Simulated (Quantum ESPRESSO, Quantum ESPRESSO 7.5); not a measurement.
# puckered PAs, 1 layer: a series in strain along the first axis

Wanted: a table for puckered PAs, 1 layer against strain along the first axis, and what can be fitted to it.

Program: Quantum ESPRESSO 7.5. Level of theory: plane-wave DFT, PBE, GBRV ultrasoft pseudopotentials. Results are calculated unless marked as measured.

**1. The structure**

The cell holds 4 atoms: 2 P and 2 As. Cell: a = 4.690 Å, b = 3.500 Å, c = 17.360 Å, α = 90.0°, β = 90.0°, γ = 90.0°. It derives from PAs. Vacuum lies along c.

Set-up: Cell and atoms are first relaxed; each strained cell is then held, the other axis too, and the atoms relax in it. A periodic run with 15 Å of vacuum in the starting cell gives the vacuum levels, and bands follow along a path.

Members -2, -1, 0, 1 and 2 took the same steps and show in the table alone.

**2. Relaxing cell and ions of the reference**

What the set-up leaves free in this member is relaxed.

Input file ref.relax.in:

```
&control
  prefix = 'ref.relax'
  outdir = './out'
  pseudo_dir = './pseudo'
  nstep = 80
  forc_conv_thr = 0.0004
  calculation = 'vc-relax'
  etot_conv_thr = 1e-06
/
&system
  ibrav = 0
  nat = 4
  ntyp = 2
  ecutwfc = 50
  ecutrho = 250
  occupations = 'smearing'
  smearing = 'fd'
  degauss = 0.004
/
&electrons
  conv_thr = 1e-09
  mixing_beta = 0.4
  electron_maxstep = 120
  mixing_mode = 'plain'
/
&ions
/
&cell
  cell_dofree = '2Dxy'
  press_conv_thr = 0.3
/
ATOMIC_SPECIES
  P   30.9738  p_pbe_v1.5.uspp.F.UPF
  As  74.9216  as_pbe_v1.uspp.F.UPF
CELL_PARAMETERS angstrom
  4.69000000000000 0.00000000000000 0.00000000000000
  0.00000000000000 3.50000000000000 0.00000000000000
  0.00000000000000 0.00000000000000 17.36000000000000
ATOMIC_POSITIONS crystal
  P   0.090000000000 0.000000000000 0.432027649770
  As  0.410000000000 0.500000000000 0.437788018433
  As  0.910000000000 0.000000000000 0.562211981567
  P   0.590000000000 0.500000000000 0.567972350230
K_POINTS automatic
  8 8 1 0 0 0
```

Started as:

```console
> OMP_NUM_THREADS=1 mpirun -n 4 pw.x -nk 4 -in ref.relax.in > ref.relax.out
```

The program printed:

```text
Program PWSCF v.7.5 starts
[citation notice left out]

     Parallel version (MPI & OpenMP), running on       4 processor cores
     Number of MPI processes:                 4
     Threads/MPI process:                     1

     MPI processes distributed on     1 nodes
[...]
Current dimensions of program PWSCF are:
     Max number of different atomic species (ntypx) = 10
     Max number of k-points (npk) =  40000
     Max angular momentum in pseudopotentials (lmaxx) =  4
     Message from routine setup:
     using ibrav=0 with symmetry is DISCOURAGED, use correct ibrav instead

     K-points division:     npool     =       4
     Subspace diagonalization in iterative solution of the eigenvalue problem:
     a serial algorithm will be used

     G-vector sticks info
     --------------------
     sticks:   dense  smooth     PW     G-vecs:    dense   smooth      PW
     Sum        1165     919    277               128441    91669   14633

     Using Slab Decomposition

     bravais-lattice index     =            0
     lattice parameter (alat)  =       8.8628  a.u.
     unit-cell volume          =    1923.0351 (a.u.)^3
     number of atoms/cell      =            4
     number of atomic types    =            2
     number of electrons       =        20.00
     number of Kohn-Sham states=           14
     kinetic-energy cutoff     =      50.0000  Ry
     charge density cutoff     =     250.0000  Ry
     scf convergence threshold =      1.0E-09
     mixing beta               =       0.4000
     number of iterations used =            8  plain     mixing
     energy convergence thresh.=      1.0E-06
     force convergence thresh. =      4.0E-04
     press convergence thresh. =      3.0E-01
     Exchange-correlation= SLA  PW   PBE  PBE
                           (   1   4   3   4   0   0   0)
     nstep                     =           80

     celldm(1)=   8.862816  celldm(2)=   0.000000  celldm(3)=   0.000000
     celldm(4)=   0.000000  celldm(5)=   0.000000  celldm(6)=   0.000000

     crystal axes: (cart. coord. in units of alat)
               a(1) = (   1.000000   0.000000   0.000000 )
               a(2) = (   0.000000   0.746269   0.000000 )
               a(3) = (   0.000000   0.000000   3.701493 )

     reciprocal axes: (cart. coord. in units 2 pi/alat)
               b(1) = (  1.000000  0.000000  0.000000 )
               b(2) = (  0.000000  1.340000  0.000000 )
               b(3) = (  0.000000  0.000000  0.270161 )

     PseudoPot. # 1 for P  read from file:
     ./pseudo/p_pbe_v1.5.uspp.F.UPF
     Pseudo is Ultrasoft + core correction, Zval =  5.0
     Generated by new atomic code, or converted to UPF format
     Using radial grid of  903 points,  6 beta functions with:
                l(1) =   0
                l(2) =   0
                l(3) =   1
                l(4) =   1
                l(5) =   2
                l(6) =   2
     Q(r) pseudized with  8 coefficients,  rinner =    1.300   1.300   1.300
                                                       1.300   1.300

     PseudoPot. # 2 for As read from file:
     ./pseudo/as_pbe_v1.uspp.F.UPF
     Pseudo is Ultrasoft + core correction, Zval =  5.0
     Generated by new atomic code, or converted to UPF format
     Using radial grid of  875 points,  6 beta functions with:
                l(1) =   0
                l(2) =   0
                l(3) =   1
                l(4) =   1
                l(5) =   2
                l(6) =   2
     Q(r) pseudized with  8 coefficients,  rinner =    1.300   1.300   1.300
                                                       1.300   1.300

     atomic species   valence    mass     pseudopotential
     P                 5.00    30.97380     P ( 1.00)
     As                5.00    74.92160     As( 1.00)

      4 Sym. Ops. (no inversion) found ( 2 have fractional translation)

   Cartesian axes

     site n.     atom                  positions (alat units)
         1        P      tau(   1) = (   0.0900000   0.0000000   1.5991471  )
         2        As     tau(   2) = (   0.4100000   0.3731343   1.6204691  )
         3        As     tau(   3) = (   0.9100000   0.0000000   2.0810235  )
         4        P      tau(   4) = (   0.5900000   0.3731343   2.1023454  )

     number of k points=    25  Fermi-Dirac smearing, width (Ry)=  0.0040
                       cart. coord. in units 2pi/alat
        k(    1) = (   0.0000000   0.0000000   0.0000000), wk =   0.0312500
        k(    2) = (   0.0000000   0.1675000   0.0000000), wk =   0.0625000
        k(    3) = (   0.0000000   0.3350000   0.0000000), wk =   0.0625000
        k(    4) = (   0.0000000   0.5025000   0.0000000), wk =   0.0625000
        k(    5) = (   0.0000000  -0.6700000   0.0000000), wk =   0.0312500
        k(    6) = (   0.1250000   0.0000000   0.0000000), wk =   0.0625000
        k(    7) = (   0.1250000   0.1675000   0.0000000), wk =   0.1250000
        k(    8) = (   0.1250000   0.3350000   0.0000000), wk =   0.1250000
        k(    9) = (   0.1250000   0.5025000   0.0000000), wk =   0.1250000
        k(   10) = (   0.1250000  -0.6700000   0.0000000), wk =   0.0625000
[...]
k(   25) = (  -0.5000000  -0.6700000   0.0000000), wk =   0.0312500

     Dense  grid:   128441 G-vectors     FFT dimensions: (  48,  36, 180)

     Smooth grid:    91669 G-vectors     FFT dimensions: (  40,  30, 150)

     Estimated max dynamical RAM per process >     214.93 MB

     Estimated total dynamical RAM >     765.66 MB

     Initial potential from superposition of free atoms

     starting charge      19.9992, renormalised to      20.0000

     negative rho (up, down):  1.089E-04 0.000E+00
     Starting wfcs are   16 randomized atomic wfcs

     total cpu time spent up to now is        2.9 secs

     per-process dynamical memory:   103.5 Mb

     Self-consistent Calculation

     iteration #  1     ecut=    50.00 Ry     beta= 0.40
     Davidson diagonalization with overlap
     ethr =  1.00E-02,  avg # of iterations =  2.7

     Threshold (ethr) on eigenvalues was too large:
     Diagonalizing with lowered threshold

     Davidson diagonalization with overlap
     ethr =  3.26E-04,  avg # of iterations =  2.1

     negative rho (up, down):  1.937E-05 0.000E+00

     total cpu time spent up to now is        6.5 secs

     total energy              =    -111.54275151 Ry
     estimated scf accuracy    <       0.06515721 Ry

     iteration #  2     ecut=    50.00 Ry     beta= 0.40
[...]
negative rho (up, down):  5.061E-05 0.000E+00

[...]
one-electron contribution =    -248.88769940 Ry
     hartree contribution      =     128.43458025 Ry
     xc contribution           =     -74.76305847 Ry
     ewald contribution        =      83.66152092 Ry

     convergence has been achieved in   8 iterations

     negative rho (up, down):  1.404E-04 0.000E+00

     Forces acting on atoms (cartesian axes, Ry/au):

     atom    1 type  1   force =    -0.00157688    0.00000000    0.00302431
     atom    2 type  2   force =     0.00157688    0.00000000   -0.00678514
     atom    3 type  2   force =     0.00157688   -0.00000000    0.00678514
     atom    4 type  1   force =    -0.00157688    0.00000000   -0.00302431

     Total force =     0.010969     Total SCF correction =     0.000028

     Computing stress (Cartesian axis) and pressure

     negative rho (up, down):  1.404E-04 0.000E+00
          total   stress  (Ry/bohr**3)                   (kbar)     P=        0.19
   0.00000082   0.00000000   0.00000000            0.12        0.00        0.00
   0.00000000  -0.00000392   0.00000000            0.00       -0.58        0.00
   0.00000000   0.00000000   0.00000703            0.00        0.00        1.03

     Energy error            =      2.5E-03 Ry
     Gradient error          =      6.8E-03 Ry/Bohr
     Cell gradient error     =      5.8E-01 kbar

     number of scf cycles    =   3
     number of bfgs steps    =   2

     enthalpy           old  =    -111.5521897574 Ry
     enthalpy           new  =    -111.5546569750 Ry

     CASE: enthalpy          _new < enthalpy          _old

     new trust radius        =       0.0103540915 bohr
     new conv_thr            =       0.0000000002 Ry

     new unit-cell volume =   1940.28582 a.u.^3 (   287.52070 Ang^3 )
     density =      1.22317 g/cm^3

CELL_PARAMETERS (angstrom)
   4.719803704   0.000000000   0.000000000
   0.000000000   3.509097636   0.000000000
   0.000000000   0.000000000  17.360000000

ATOMIC_POSITIONS (crystal)
P                0.0794757148        0.0000000000        0.4325052069
As               0.4205242852        0.5000000000        0.4370591037
As               0.9205242852       -0.0000000000        0.5629408963
P                0.5794757148        0.5000000000        0.5674947931

[...]
NEW-OLD atomic charge density approx. for the potential
     New effective cutoffs (rho, wfc):  249.81   49.98

     negative rho (up, down):  1.412E-04 0.000E+00

     total cpu time spent up to now is       72.7 secs

     per-process dynamical memory:   111.6 Mb

[...]
!    total energy              =    -111.55480166 Ry
[...]
Total force =     0.009932     Total SCF correction =     0.000005
[...]
number of bfgs steps    =   3
[...]
new trust radius        =       0.0113906035 bohr
[...]
!    total energy              =    -111.55494644 Ry
[...]
Total force =     0.009708     Total SCF correction =     0.000007
[...]
number of bfgs steps    =   4
[...]
new trust radius        =       0.0170860241 bohr
[...]
!    total energy              =    -111.55515088 Ry
[...]
Total force =     0.009611     Total SCF correction =     0.000006
[...]
number of bfgs steps    =   5
[...]
new trust radius        =       0.0256289608 bohr
[...]
!    total energy              =    -111.55542297 Ry
[...]
Total force =     0.009629     Total SCF correction =     0.000018
[...]
number of bfgs steps    =   6
[...]
new trust radius        =       0.0384432963 bohr
[...]
!    total energy              =    -111.55574524 Ry
[...]
Total force =     0.009757     Total SCF correction =     0.000011
[...]
number of bfgs steps    =   7
[...]
new trust radius        =       0.0513731060 bohr
[...]
!    total energy              =    -111.55621011 Ry
[...]
Total force =     0.003119     Total SCF correction =     0.000011
[...]
number of bfgs steps    =  10
[...]
new trust radius        =       0.0049772383 bohr
[...]
Self-consistent Calculation

     iteration #  1     ecut=    50.00 Ry     beta= 0.40
     Davidson diagonalization with overlap
     ethr =  1.00E-06,  avg # of iterations =  2.0

     Threshold (ethr) on eigenvalues was too large:
     Diagonalizing with lowered threshold

     Davidson diagonalization with overlap
     ethr =  1.24E-08,  avg # of iterations =  6.1

     negative rho (up, down):  1.403E-04 0.000E+00

     total cpu time spent up to now is      227.6 secs

     total energy              =    -111.55622851 Ry
     estimated scf accuracy    <       0.00000140 Ry

[...]
iteration #  7     ecut=    50.00 Ry     beta= 0.40
[...]
negative rho (up, down):  1.405E-04 0.000E+00

[...]
End of self-consistent calculation

          k = 0.0000 0.0000 0.0000 ( 11481 PWs)   bands (ev):

   -15.7458 -13.5395 -10.4596  -6.9356  -6.3880  -5.4280  -4.3170  -3.0154
    -2.7606  -1.4958  -0.5989   0.4717   1.1403   1.8214

          k = 0.0000 0.1676 0.0000 ( 11459 PWs)   bands (ev):

   -15.5813 -13.3686 -10.5864  -7.1318  -6.2880  -5.2832  -5.0228  -3.4788
    -2.9399  -1.5946  -0.4442   0.9693   1.6999   2.0660

          k = 0.0000 0.3352 0.0000 ( 11477 PWs)   bands (ev):

   -15.0946 -12.8697 -11.0833  -8.0026  -5.9530  -5.8505  -4.8721  -4.0777
    -2.8905  -1.9625  -0.1614  -0.0099   1.6983   1.8142

          k = 0.0000 0.5028 0.0000 ( 11419 PWs)   bands (ev):

   -14.3111 -12.3631 -11.7066  -9.3849  -5.9403  -5.5384  -4.3122  -4.0114
    -3.2381  -2.6279  -0.2717   0.1896   0.4236   1.1180

          k = 0.0000-0.6704 0.0000 ( 11366 PWs)   bands (ev):

   -13.2974 -13.2974 -10.7536 -10.7536  -5.5710  -5.5710  -3.9374  -3.9374
    -3.2621  -3.2621  -0.1890  -0.1890   0.5698   0.5698

          k = 0.1248 0.0000 0.0000 ( 11512 PWs)   bands (ev):

   -15.6733 -13.6163 -10.5020  -7.5445  -5.9385  -5.1313  -4.2538  -2.7975
    -2.7095  -1.9735  -0.2040   0.5495   0.9144   1.7317

[...]
the Fermi energy is    -1.0409 ev

!    total energy              =    -111.55622868 Ry
     estimated scf accuracy    <          3.2E-11 Ry
     smearing contrib. (-TS)   =      -0.00000081 Ry
     internal energy E=F+TS    =    -111.55622787 Ry

     The total energy is F=E-TS. E is the sum of the following terms:
     one-electron contribution =    -250.15591819 Ry
     hartree contribution      =     129.11879881 Ry
     xc contribution           =     -74.76708644 Ry
     ewald contribution        =      84.24797796 Ry

     convergence has been achieved in   7 iterations

     negative rho (up, down):  1.405E-04 0.000E+00

     Forces acting on atoms (cartesian axes, Ry/au):

     atom    1 type  1   force =    -0.00054096    0.00000000    0.00042479
     atom    2 type  2   force =     0.00054096    0.00000000    0.00044161
     atom    3 type  2   force =     0.00054096    0.00000000   -0.00044161
     atom    4 type  1   force =    -0.00054096    0.00000000   -0.00042479

     Total force =     0.001386     Total SCF correction =     0.000007

     Computing stress (Cartesian axis) and pressure

     negative rho (up, down):  1.405E-04 0.000E+00
          total   stress  (Ry/bohr**3)                   (kbar)     P=        0.29
   0.00000091   0.00000000   0.00000000            0.13        0.00        0.00
   0.00000000   0.00000737   0.00000000            0.00        1.08        0.00
   0.00000000   0.00000000  -0.00000239            0.00        0.00       -0.35

     Energy e
```

Wall time 6.2 min (4 MPI ranks of Intel Xeon Platinum 8559C (Emerald Rapids), shared host); peak memory 0.97 GiB.

Step by step:

```csv
step,energy less that of the first step (eV),largest force (eV/Å),volume (Å³)
1,0.0000,1.0915,284.96
2,-0.0822,0.5728,286.20
3,-0.1157,0.1791,287.43
4,-0.1177,0.1583,287.52
5,-0.1197,0.1411,287.51
6,-0.1224,0.1278,287.40
7,-0.1261,0.1463,287.16
8,-0.1305,0.1541,286.70
9,-0.1343,0.1334,285.96
10,-0.1357,0.0947,285.58
11,-0.1369,0.0418,285.30
12,-0.1371,0.0180,285.34
13,-0.1372,0.0087,285.47
14,-0.1372,0.0108,285.58
15,-0.1373,0.0141,285.73
16,-0.1373,0.0126,285.88
17,-0.1374,0.0063,285.96
18,-0.1374,0.0010,285.96
19,-0.1374,0.0010,285.96
```

```csv
cell as run,before,after,change
a (Å),4.690,4.697,+0.2 %
b (Å),3.500,3.507,+0.2 %
```

The atoms that moved most (Å, along periodic axes as changes of fractional coordinates times the final cell, across vacuum about the mean position):

```csv
atom,dx,dy,dz,length
As2,0.051,0.000,-0.097,0.110
As3,0.051,0.000,0.097,0.110
P1,-0.051,0.000,0.089,0.103
P4,-0.051,0.000,-0.089,0.103
```

 The last row is no step: it is a fresh SCF in the final cell with a new plane-wave basis, -0 meV from the row before.

Numbers from this step:

- free energy: -1517.8001 eV
- Fermi energy: -1.041 eV

(Part 1 of 7 ends here.)

[Logs are printed without paths, hosts, clocks, repeated set-up lines and the standing remarks that a program may print on its own settings, such as how far it seeks lower states.]

[Hosts, paths, dates, database ids (printed as entryN), source tags and the programs' standing remarks are cut or masked in the printed files.]

[Maps of the electrostatic potential energy from the unnamed code leave out the sawtooth potential of an applied field or a dipole correction, so their vacuum need not be flat; planar profiles and work functions include it.]
